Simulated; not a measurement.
# Simulated STM of Mg(0001)-(2x2)-Gd, hcp site, part 2 of 5

What would an STM show on Mg(0001)-(2x2)-Gd, hcp site at several biases?

Plane-wave DFT, PBE-D3(BJ), built-in PAW (the session's first sound run).

So far, work function, upper face (eV): step 2 (relaxing the slab) 2.55.

**3. Band densities for the images**

This step: plane-wave DFT, PBE-D3(BJ), built-in PAW; Tersoff-Hamann images.

In the Tersoff-Hamann model the current follows the density of the states between the Fermi level and the bias, at the tip's place. That density is a faint tail, so the mesh is dense, empty bands are added and converged tightly, and narrow windows give the spectrum.

input.yaml reads:

```yaml
crystal:
  lattice:
    - [6.42, 0.0, 0.0]
    - [3.21, 5.5598830923, 0.0]
    - [0.0, 0.0, 27.7137742284]
  atoms:
    - { symbol: Mg, position: [0.3333333333, 0.3333333333, 0.3067066914] }
    - { symbol: Mg, position: [0.3333333333, 0.8333333333, 0.3067066914] }
    - { symbol: Mg, position: [0.8333333333, 0.3333333333, 0.3067066914] }
    - { symbol: Mg, position: [0.8333333333, 0.8333333333, 0.3067066914] }
    - { symbol: Mg, position: [0.0, 0.0, 0.4007581179] }
    - { symbol: Mg, position: [0.0, 0.5, 0.4007581179] }
    - { symbol: Mg, position: [0.5, 0.0, 0.4007581179] }
    - { symbol: Mg, position: [0.5, 0.5, 0.4007581179] }
    - { symbol: Mg, position: [0.3333333333, 0.3333333333, 0.4926511725] }
    - { symbol: Mg, position: [0.3288079721, 0.8355960139, 0.4944374043] }
    - { symbol: Mg, position: [0.8355960139, 0.3288079721, 0.4944374043] }
    - { symbol: Mg, position: [0.8355960139, 0.8355960139, 0.4944374043] }
    - { symbol: Mg, position: [0.0, 0.0, 0.6035553437] }
    - { symbol: Mg, position: [-0.0030738278, 0.5015369139, 0.5840390711] }
    - { symbol: Mg, position: [0.5015369139, -0.0030738278, 0.5840390711] }
    - { symbol: Mg, position: [0.5015369139, 0.5015369139, 0.5840390711] }
    - { symbol: Gd, position: [0.3333333333, 0.3333333333, 0.6777701271], spin: 7.0 }
magnetization:
  spin_polarized: true
kpoints:
  mp_grid: { grid: [12, 12, 1] }
hamiltonian:
  xc: pbe
  dispersion: d3bj
scf:
  occupations: { method: fermi_dirac, width: 0.05 }
  convergence: { dr2_threshold: 1.0e-09 }
  n_extra_bands: 33
efield:
  axis: 3
  dipole_correction: true
  ramp_position: 0.97
  ramp_width: 0.06
output:
  band_densities:
    - { e_range: [-0.05, 0] }
    - { e_range: [-0.4, 0] }
    - { e_range: [-1.2, 0] }
    - { e_range: [0, 0.05] }
    - { e_range: [0, 0.4] }
    - { e_range: [0, 1.2] }
    - { e_range: [-2.0, -1.8] }
    - { e_range: [-1.8, -1.6] }
    - { e_range: [-1.6, -1.4] }
    - { e_range: [-1.4, -1.2] }
    - { e_range: [-1.2, -1.0] }
    - { e_range: [-1.0, -0.8] }
    - { e_range: [-0.8, -0.6] }
    - { e_range: [-0.6, -0.4] }
    - { e_range: [-0.4, -0.2] }
    - { e_range: [-0.2, 0.0] }
    - { e_range: [0.0, 0.2] }
    - { e_range: [0.2, 0.4] }
    - { e_range: [0.4, 0.6] }
    - { e_range: [0.6, 0.8] }
    - { e_range: [0.8, 1.0] }
    - { e_range: [1.0, 1.2] }
    - { e_range: [1.2, 1.4] }
    - { e_range: [1.4, 1.6] }
    - { e_range: [1.6, 1.8] }
    - { e_range: [1.8, 2.0] }
  band_residual_tolerance: 0.0001
  dos: { projected: true, e_range: [-5, 4] }
  write_potential: true
  write_density: true
  volumetric_format: npy
```

Run with:

```bash
$ dft run input.yaml --threads 4 --pin off --max-ram 12288MiB --backend cpu --events-out ev --progress --plain --runs-dir out
```

Numbers of over 12 decimals in the logs are rounded to 6 here.

What it wrote:

```text
Gd: projections on atomic orbitals take those of the free atom [Kr 4d10] 4f7 5s2 5p6 5d1 6s2, of charge +0.00 (hamiltonian.pseudopotentials.projection_atoms); the dataset's partial waves leave at most 2.5e-4 of an orbital's norm unspanned inside its sphere
[...]
Crystal: 17 atoms, lattice volume = 989.228 Å³
Basis set: ecut = 420 eV, 19437 PW (Γ)
Bands: 122, of which v1, the nominal top of the filled ones, is band 89 counted from 1 (88 counted from 0)
Symmetry: 6 space group operations
k-points: 19 of 144 (time reversal used)
[...]
Starting moments: Σ|m| = 7 μB on 1 of 17 sites
[...]
SCF iter   1: F=—  HF=-40114.528396 eV  |F-HF|=—  |Δ(HF+E_count)|=         —  Δρ=6.22e-3 (↑6.18e-3 ↓6.22e-3)  dr2=1.56e1  dr2_m=6.92e-2  M=6.874 μB ∫|m|=7.016 μB  β_m=1.00  ethr=3.10e-3  p=-0.000 e·Å  D=-1.78e-7 V/Å  ΔV_dip=0.00 eV  dr2_dipole=2.22e0  V_vac-E_F(+/−)=4.58/4.58 eV  ⟨swp⟩=11.7  Hψ=26496  notcnv=0  defer=251
[...]
SCF iter  26: F=-40112.914521 eV  HF=-40112.914521 eV  |F-HF|=8.59e-10  |Δ(HF+E_count)|=  1.46e-10  Δρ=1.92e-7 (↑6.81e-9 ↓1.92e-7)  dr2=7.00e-10  dr2_m=8.01e-11  M=7.633 μB ∫|m|=7.856 μB  ethr=1.00e-12  p=0.236 e·Å  D=4.33e-2 V/Å  ΔV_dip=-1.20 eV  dr2_dipole=1.34e-10  V_vac-E_F(+/−)=2.50/3.70 eV  ⟨swp⟩=20.3  Hψ=21242  notcnv=0
SCF 1 converged in 26 iterations: F = -40112.914521 eV  dr2 = 7.00e-10
[...]
solved again in the potential of the output density, not every published eigenvalue holds within its bar: in spin ↑, 208 eigenvalues moved, the lowest at band 16; the one that moved furthest (k=12, band 76), published at -3.895 eV, moved by -0.00025 eV, against a bar of 0.00013 eV; in spin ↓, 210 eigenvalues moved, the lowest at band 31; the one that moved furthest (k=0, band 98), published at 1.070 eV, moved by -0.0 [...]
[...]
SCF converged after 26 iterations
Magnetization: 7.6326 μB (92.8163 up, 85.1837 down)
Absolute magnetization: 7.8570 μB (∫|ρ↑−ρ↓|, with the PAW one-centre terms)
[...]
Per-site moments (μB) at R_I (Å): [(-0.00314267, 1.319268), (0.000117741, 1.319268), (0.000117741, 1.319268), (0.000117741, 1.319268), (0.000687928, 1.309800), (-0.0020296, 1.299237), (-0.0020296, 1.299237), (-0.0020296, 1.299237), (-0.00560899, 1.298748), (0.00094645, 1.279235), (0.00094645, 1.279235), (0.00094645, 1.279235), (-0.00966912, 1.342808), (0.021796, 1.279235), (0.021796, 1.279235), (0.021796, 1.279235), (7.004570, 1.320392)]
Free energy (F): -40112.914521 eV
[...]
Internal energy: -40112.787616 eV  (E = F + TS)
E sigma→0 (E₀):  -40112.851069 eV
Entropy (-TS):   -0.126906 eV (-7.465 meV/atom)
Fermi energy:    0.756208 eV
Dipole field:    D = 0.043259 V/Å  (p = 0.236489 e·Å, saw-weighted, corrected)
Work function:   Φ+ = 2.5039 eV   Φ− = 3.7028 eV
[...]
--- Band table (eV; the first three rows and the last of 38) ---
  k-point 0 ↑: bands = [... 85 lower, -0.8312, -0.5520, -0.4425, -0.4425, -0.3524, -0.3524, -0.2969, 0.3659, ... 29 higher]
  k-point 1 ↑: bands = [... 85 lower, -0.7144, -0.6775, -0.6272, -0.3295, -0.1352, -0.0771, -0.0615, 0.2770, ... 29 higher]
  k-point 2 ↑: bands = [... 85 lower, -0.7348, -0.6202, -0.2403, -0.2234, -0.0245, -0.0212, 0.3868, 0.4243, ... 29 higher]
  k-point 18 ↓: bands = [... 85 lower, 0.8813, 0.8923, 0.9417, 0.9475, 0.9494, 0.9944, 1.0193, 1.0348, ... 29 higher]
--- Band densities, each state counted as filled ---
  window                                       electrons  max residual (eV)  cut levels
  e_range: [-0.05, 0]                0.125000 + 0.263889             7.1e-7           0
  e_range: [-0.4, 0]                 2.104167 + 1.694444             7.1e-7           0
  e_range: [-1.2, 0]                 5.659722 + 5.145833             7.1e-7           0
  e_range: [0, 0.05]                 0.277778 + 0.263889             6.5e-7           0
  e_range: [0, 0.4]                  2.486111 + 8.604167             1.4e-6           0
  e_range: [0, 1.2]                 7.833333 + 13.180556             1.4e-5           0
  e_range: [-2, -1.8]                0.395833 + 0.479167             1.9e-7           0
  e_range: [-1.8, -1.6]              0.868056 + 0.812500             1.9e-7           0
  e_range: [-1.6, -1.4]              0.743056 + 0.645833             2.7e-7           0
  e_range: [-1.4, -1.2]              0.673611 + 0.701389             2.2e-7           0
  e_range: [-1.2, -1]                1.076389 + 0.826389             2.5e-7           0
  e_range: [-1, -0.8]                0.750000 + 1.000000             3.6e-7           0
  e_range: [-0.8, -0.6]              1.000000 + 0.708333             4.0e-7           0
  e_range: [-0.6, -0.4]              0.729167 + 0.916667             5.7e-7           0
  e_range: [-0.4, -0.2]              1.138889 + 0.895833             6.0e-7           0
  e_range: [-0.2, 0]                 0.965278 + 0.798611             7.1e-7           0
  e_range: [0, 0.2]                  1.333333 + 3.555556             1.2e-6           0
  e_range: [0.2, 0.4]                1.152778 + 5.048611             1.4e-6           0
  e_range: [0.4, 0.6]                1.347222 + 1.000000             1.4e-5           0
  e_range: [0.6, 0.8]                1.638889 + 1.041667             7.9e-6           0
  e_range: [0.8, 1]                  1.548611 + 1.368056             6.0e-6           0
  e_range: [1, 1.2]                  0.812500 + 1.166667             4.0e-6           0
  e_range: [1.2, 1.4]                1.125000 + 1.250000             3.2e-6           0
  e_range: [1.4, 1.6]                1.187500 + 1.375000             2.8e-6           0
  e_range: [1.6, 1.8]                1.437500 + 1.618056             3.1e-6           0
  e_range: [1.8, 2]                  0.979167 + 1.388889             2.8e-6           0
```

Elapsed: 5.4 min, on 4 threads of Arm Neoverse V2, shared host; peak memory 5.7 GiB; 21 min of CPU time.

Reading the cycles: dr2 is the Hartree energy of the density residual (eV), the measure of convergence; HF is the Harris–Foulkes estimate of the energy, which meets the free energy F at convergence.

Numbers from this step:

```yaml
energy_at_zero_smearing: -40112.8511 eV
total_moment: 7.633 μB
work_function_upper_face: 2.504 eV
work_function_lower_face: 3.703 eV
dipole_along_the_normal: 0.2365 e·Å
decay_constant_at_minus_0p05_v: 0.8401 Å⁻¹
decay_constant_at_minus_0p4_v: 0.7486 Å⁻¹
decay_constant_at_minus_1p2_v: 0.8113 Å⁻¹
decay_constant_at_plus_0p05_v: 0.7183 Å⁻¹
decay_constant_at_plus_0p4_v: 0.7279 Å⁻¹
decay_constant_at_plus_1p2_v: 0.6728 Å⁻¹
step_between_the_vacuum_levels: -1.199 eV
```

Tip height over the top atom over a1 and a2. Constant current at the density 8.551e-05 e/Å^3, sample bias +0.05 V, tip polarisation 0.4 along the up spin.

Ten even steps from '0' (2.99 Å) to '9' (3.83 Å):
```
33334445556666555444333
33333344444555444443333
33333333333333333333333
44444333333222223333334
44444443322211112223344
55555544332110001123344
56666655433210000123345
66777766543210000012345
67777777654321000012345
67788888766532100012356
67888988877653211112356
67889999987765322122356
67889999998776433223346
67889999999876543323345
67889999999987654333345
56789999999988765433345
56788999999988765443344
45678899999998776543334
45667889999988776544334
34566788888888776544333
33456677888887776544333
33345566777777766544333
33334455666666665544333
```
Columns: a1 from 0 to 0.978; rows upwards: a2 from 0 to 0.978.

Tip height over the top atom over a1 and a2. Constant current at the density 6.930e-04 e/Å^3, sample bias +0.4 V.

Ten even steps from '_' (2.96 Å) to '@' (3.94 Å):
```
........::----====++++++++++++====----::......
..........::::----==============----::::......
..........::::::::----------------::::::::....
::::::::::::::::::::::::::::::::::::::::::::::
------------::::::::................::::::::--
--==========----::::....__________....::::----
==++++++++++====----::..____________..::----==
++++********++++====--::..__________..::--====
++****######******++==--::..________..::--==++
++**######%%######**++==--::..______..::--==++
**####%%%%%%%%%%####**++==--::..____..::--==++
**####%%%%@@@@@@%%%%##**++==--::......::--==++
**####%%@@@@@@@@@@%%%%##**++==--::....::--==++
++**##%%@@@@@@@@@@@@%%%%##**++==--::::::--==++
++**##%%@@@@@@@@@@@@@@%%####**==--::::::::--==
==**##%%%%@@@@@@@@@@@@@@%%##**++==--::::::--==
==++**##%%%%@@@@@@@@@@@@%%##**++==--::::::::--
--==++**##%%%%@@@@@@@@@@%%%%##**++==--::::::--
::--==++**##%%%%@@@@@@%%%%####**++==--::....::
::::--==++**##%%%%%%%%%%%%####**++==--::......
..::::--==++**##############****++==--::......
....::::--==++******######****++++==--::......
......::::--====++++******++++++==----::......
```
Columns: a1 from 0 to 0.978; rows upwards: a2 from 0 to 0.978.

Tip height over the top atom over a1 and a2. Constant current at the density 2.652e-04 e/Å^3, sample bias -0.4 V, tip polarisation 0.4 along the up spin.

Ten even steps from '0' (2.91 Å) to '9' (3.89 Å):
```
33334445555665555444333
33333344444444444443333
33333333333333333333333
44444333332222222333334
44444443322211112223344
55555544332110001123344
55666655432210000122345
56677666543210000012345
66777777654321000012345
67788887765432100012345
67788888876643211112346
67889999887664322122346
67889999998765432222345
67889999999876543323345
67789999999887654333345
56788999999987765433345
56778999999988765443344
45678899999988766543334
45567888999988776544334
34566778888888776544333
33455677788877766544333
33345566777777665544333
33334455666666655544333
```
Columns: a1 from 0 to 0.978; rows upwards: a2 from 0 to 0.978.

Tip height over the top atom over a1 and a2. Constant current at the density 3.453e-04 e/Å^3, sample bias -1.2 V.

Ten even steps from '0' (2.80 Å) to '9' (3.96 Å):
```
22223344555665554433222
22223333444444444333322
22223333333333333333332
33333332222222222222333
44444333222111111222333
44555443322110001122334
55565554432110000112344
56666665543210000012345
66777776654321000012345
67788887765432100012345
67788888876643211112346
67889999887664321112346
67889999998765432222345
67889999999876543222345
56789999999887654322345
56788999999987654332334
45678999999988765433334
45677899999988765433333
34567788999988765543333
33456778888888766543222
23345667788877765543222
22334556677777665443222
22233445566666655443222
```
Columns: a1 from 0 to 0.978; rows upwards: a2 from 0 to 0.978.

Density over a1 and a2. Constant height 3.5 Å over the top atom, sample bias +1.2 V, tip polarisation 0.4 along the up spin.

Values in units of 1e-3 e/Å³, 12 rows by 16 columns, each cell a mean:
```
1.4 1.4 1.5 1.7 2.0 2.3 2.6 2.8 2.9 2.8 2.6 2.3 2.0 1.7 1.5 1.4
1.6 1.6 1.6 1.6 1.7 1.8 1.9 2.0 2.0 2.1 2.0 1.9 1.8 1.7 1.6 1.6
2.0 2.1 2.1 2.0 1.9 1.8 1.7 1.7 1.6 1.6 1.6 1.6 1.7 1.7 1.8 2.0
2.6 2.8 3.0 2.9 2.7 2.4 2.1 1.8 1.6 1.5 1.4 1.5 1.6 1.8 2.1 2.4
3.2 3.7 4.1 4.2 4.0 3.6 3.1 2.5 2.0 1.6 1.5 1.4 1.6 1.8 2.3 2.8
3.6 4.3 5.1 5.5 5.5 5.1 4.5 3.6 2.8 2.1 1.8 1.6 1.6 1.8 2.3 3.0
3.6 4.5 5.6 6.4 6.8 6.6 6.0 4.9 3.9 2.9 2.3 1.8 1.7 1.8 2.2 2.9
3.2 4.1 5.4 6.5 7.3 7.5 7.1 6.1 5.0 3.8 2.9 2.2 1.8 1.8 2.0 2.5
2.6 3.4 4.5 5.7 6.7 7.3 7.3 6.7 5.7 4.4 3.4 2.5 2.0 1.7 1.8 2.1
2.0 2.5 3.4 4.3 5.3 6.1 6.5 6.3 5.7 4.6 3.7 2.8 2.1 1.7 1.6 1.7
1.6 1.9 2.4 3.0 3.8 4.5 5.0 5.1 4.9 4.2 3.5 2.8 2.2 1.7 1.5 1.5
1.4 1.5 1.7 2.1 2.6 3.1 3.5 3.7 3.7 3.4 3.1 2.6 2.1 1.7 1.5 1.4
```
Columns: a1 from 0 to 0.978; rows upwards: a2 from 0 to 0.978.

Table of local density of states 4 A over the top atom by energy, zero at the Fermi level; values in e/(Å³ eV):

```tsv
energy (eV)	mean over the cell	over Gd (atom 17)
-1.90	7.9e-6	2.8e-5
-1.70	8.5e-6	3.0e-5
-1.50	3.5e-5	7.8e-5
-1.30	6.4e-5	1.4e-4
-1.10	7.5e-5	1.9e-4
-0.90	4.8e-5	1.1e-4
-0.70	7.4e-5	2.0e-4
-0.50	8.6e-5	2.4e-4
-0.30	2.0e-4	4.1e-4
-0.10	2.9e-4	4.7e-4
-0.03	6.6e-5	1.4e-4
0.03	8.3e-4	0.00131
0.10	8.4e-4	0.00143
0.30	8.5e-4	0.00173
0.50	8.1e-4	0.00182
0.70	0.00124	0.00307
0.90	0.00199	0.00456
1.10	0.00140	0.00294
1.30	0.00198	0.00406
1.50	0.00273	0.00486
1.70	0.00273	0.00583
1.90	0.00152	0.00296
```

The spin polarisation of the vacuum states at 4 A by energy, zero at the Fermi level:

```tsv
energy (eV)	mean over the cell	over Gd (atom 17)
-1.90	0.412	0.422
-1.70	0.196	0.192
-1.50	0.775	0.714
-1.30	0.339	0.350
-1.10	0.296	0.357
-0.90	-0.240	-0.297
-0.70	0.585	0.652
-0.50	0.0870	0.0721
-0.30	0.659	0.498
-0.10	0.845	0.742
-0.03	0.180	-0.0882
0.03	0.00770	-0.00245
0.10	0.143	0.169
0.30	0.0454	0.137
0.50	0.362	0.375
0.70	0.539	0.709
0.90	0.237	0.323
1.10	-0.0537	-0.0307
1.30	-0.251	-0.405
1.50	-0.550	-0.531
1.70	-0.403	-0.519
1.90	-0.210	-0.288
```

States from -0.05 to 0 eV. Table of planar mean of the window's density by height over the top atom:

```tsv
height over the top atom (Å)	planar mean of the window's density (e/Å³)
1.50	1.6e-4
1.75	1.1e-4
2.00	7.9e-5
2.25	5.5e-5
2.50	3.8e-5
2.75	2.5e-5
3.00	1.7e-5
3.25	1.1e-5
3.50	7.6e-6
3.75	5.0e-6
4.00	3.3e-6
4.25	2.2e-6
4.50	1.4e-6
4.75	9.2e-7
5.00	5.9e-7
5.25	3.8e-7
5.50	2.5e-7
5.75	1.6e-7
6.00	1.0e-7
6.25	6.4e-8
6.50	4.1e-8
6.75	2.6e-8
7.00	1.6e-8
```

Projected DOS per atom over height of the atomic layer and energy from the Fermi level. Layers: Mg4 Mg4 Mg4 Mg3 Mg Gd from below.

Values in states/eV, 22 rows by 6 columns, each cell a mean:
```
 0.1  0.0  0.1  0.1  0.1  0.3
 0.1  0.1  0.1  0.1  0.1  0.4
 0.1  0.0  0.1  0.1  0.1  0.5
 0.1  0.1  0.1  0.1  0.2  1.1
 0.1  0.1  0.1  0.1  0.1  1.6
 0.1  0.1  0.1  0.1  0.1  3.1
 0.1  0.1  0.1  0.1  0.1  3.2
 0.2  0.1  0.1  0.1  0.2  4.5
 0.2  0.1  0.2  0.1  0.2  7.5
 0.1  0.1  0.1  0.1  0.2 16.1
 0.1  0.1  0.1  0.1  0.1  1.8
 0.2  0.2  0.2  0.1  0.1  1.2
 0.3  0.3  0.2  0.2  0.2  1.2
 0.3  0.3  0.3  0.3  0.3  0.7
 0.3  0.3  0.2  0.2  0.3  0.5
 0.3  0.3  0.3  0.3  0.4  0.4
 0.3  0.3  0.3  0.3  0.4  0.4
 0.3  0.3  0.3  0.3  0.3  0.2
 0.3  0.2  0.3  0.3  0.3  0.1
 0.3  0.2  0.3  0.3  0.2  0.1
 0.3  0.2  0.3  0.3  0.3  0.6
 0.1  0.2  0.2  0.2  0.1 16.7
```
Columns: height of the atomic layer (Å) from 8.5 to 18.8 (not evenly spaced); rows upwards: energy from the Fermi level (eV) from -4.97 to 3.92.

Site moment by atom:

```tsv
atom	site moment (μB)
Mg1	0.00
Mg2	0.00
Mg3	0.00
Mg4	0.00
Mg5	0.00
Mg6	0.00
Mg7	0.00
Mg8	0.00
Mg9	-0.01
Mg10	0.00
Mg11	0.00
Mg12	0.00
Mg13	-0.01
Mg14	0.02
Mg15	0.02
Mg16	0.02
Gd17	7.00
```

Spin density in the ca plane at fractional y = 0.329, with atoms of Mg and Gd within 0.2 Å of it.

Ten even steps from '0' (0 e/Å³) to '9' (11 e/Å³), each cell a mean:
```
00000000000000000000000000000000000000000000
00000000000000000000000000000000000000000000
00000000000000000000000000000000000000000000
00000000000000000000000000000000000000000000
00000000000000000000000000000000000000000000
00000000000000000000000000000000000000000000
00000000000000000000000000000000000000000000
00000000000000000000000000000000000000000000
00000000000000000000000000000000000000000000
00000000000000000000000012100000000000000000
00000000000000000000000059400000000000000000
00000000000000000000000169400000000000000000
00000000000000000000000012100000000000000000
00000000000000000000000000000000000000000000
00000000000000000000000000000000000000000000
00000000000000000000000000000000000000000000
00000000000000000000000000000000000000000000
```
Columns run along c (16.0 Å, from fractional 0.35 to 0.93 of the cell), rows up along a (6.4 Å). Atoms in or near the plane, at fractional coordinates: Mg at (0.49, 0.33), Mg at (0.49, 0.84), Gd at (0.68, 0.33).

Band density in the ca plane at fractional y = 0.329, with atoms of Mg and Gd within 0.2 Å of it.

Ten steps, logarithmic in the rise over the least value, from '0' (0.000 Å⁻³) to '9' (0.059 Å⁻³), each cell a mean:
```
11111122211111111222221110000000000000000000
11112222211101111221111100000000000000000000
11122222211111111211111000000000000000000000
11112222211101111221111100000000000000000000
11111122211111111222221110000000000000000000
11111112221111111222222111000000000000000000
11111111211111111122332211110000000000000000
11111111111111111222333322211100000000000000
11111111111100011222334433322100000000000000
11111111111000011222334567532100000000000000
11111111111100011122233699841000000000000000
11111111111100011122223699841000000000000000
11111111111000011222234567632100000000000000
11111111111100011222334433332100000000000000
11111111111111111222333322221100000000000000
11111111211111111122332211110000000000000000
11111112221111111122222111000000000000000000
```
Columns run along c (16.0 Å, from fractional 0.35 to 0.93 of the cell), rows up along a (6.4 Å). Atoms in or near the plane, at fractional coordinates: Mg at (0.49, 0.33), Mg at (0.49, 0.84), Gd at (0.68, 0.33).

Band density in the ca plane at fractional y = 0.329, with atoms of Mg and Gd within 0.2 Å of it.

Values in units of 1e-2 Å⁻³, 9 rows by 16 columns, each cell a mean:
```
0.9 1.1 0.9 0.6 0.6 0.8 0.7 0.8 0.5 0.3 0.2 0.1 0.0 0.0 0.0 0.0
0.9 1.1 1.0 0.6 0.7 0.8 0.7 0.6 0.4 0.2 0.1 0.1 0.0 0.0 0.0 0.0
0.8 1.0 0.9 0.7 0.7 0.8 0.7 0.9 0.6 0.3 0.2 0.1 0.0 0.0 0.0 0.0
0.7 0.7 0.7 0.8 0.9 0.7 0.7 1.4 1.2 0.7 0.5 0.2 0.0 0.0 0.0 0.0
0.8 0.9 0.8 0.7 0.7 0.7 0.9 1.8 2.6 2.4 1.1 0.3 0.1 0.0 0.0 0.0
0.8 1.1 0.9 0.6 0.6 0.6 1.0 1.7 4.7 8.2 1.4 0.3 0.1 0.0 0.0 0.0
0.8 1.0 0.9 0.6 0.5 0.6 1.0 1.8 4.0 6.1 1.4 0.3 0.1 0.0 0.0 0.0
0.7 0.8 0.7 0.8 0.8 0.7 0.8 1.7 2.1 1.6 0.8 0.2 0.0 0.0 0.0 0.0
0.7 0.7 0.8 0.8 0.9 0.7 0.7 1.2 1.0 0.6 0.4 0.1 0.0 0.0 0.0 0.0
```
Columns run along c (16.0 Å, from fractional 0.35 to 0.93 of the cell), rows up along a (6.4 Å). Atoms in or near the plane, at fractional coordinates: Mg at (0.49, 0.33), Mg at (0.49, 0.84), Gd at (0.68, 0.33).

By hand: a state at energy E under a flat barrier decays with κ = 0.512 √(barrier in eV) Å⁻¹. For the window at +0.05 V the mean barrier is 2.50 − (+0.03) = 2.48 eV, so κ = 0.81 Å⁻¹ for states at the zone centre; the fit gives 0.72 Å⁻¹. It is smaller, as where the barrier has not reached its full height so near the surface.

Over the biases and setpoints the corrugation runs from 0.80 to 1.7 Å.

[end of part 2 of 5]

[Logs are printed without paths, hosts, clocks, repeated set-up lines and the standing remarks that a program may print on its own settings, such as how far it seeks lower states.]

[Hosts, paths, dates, database ids (printed as entryN), source tags and the programs' standing remarks are cut or masked in the printed files.]
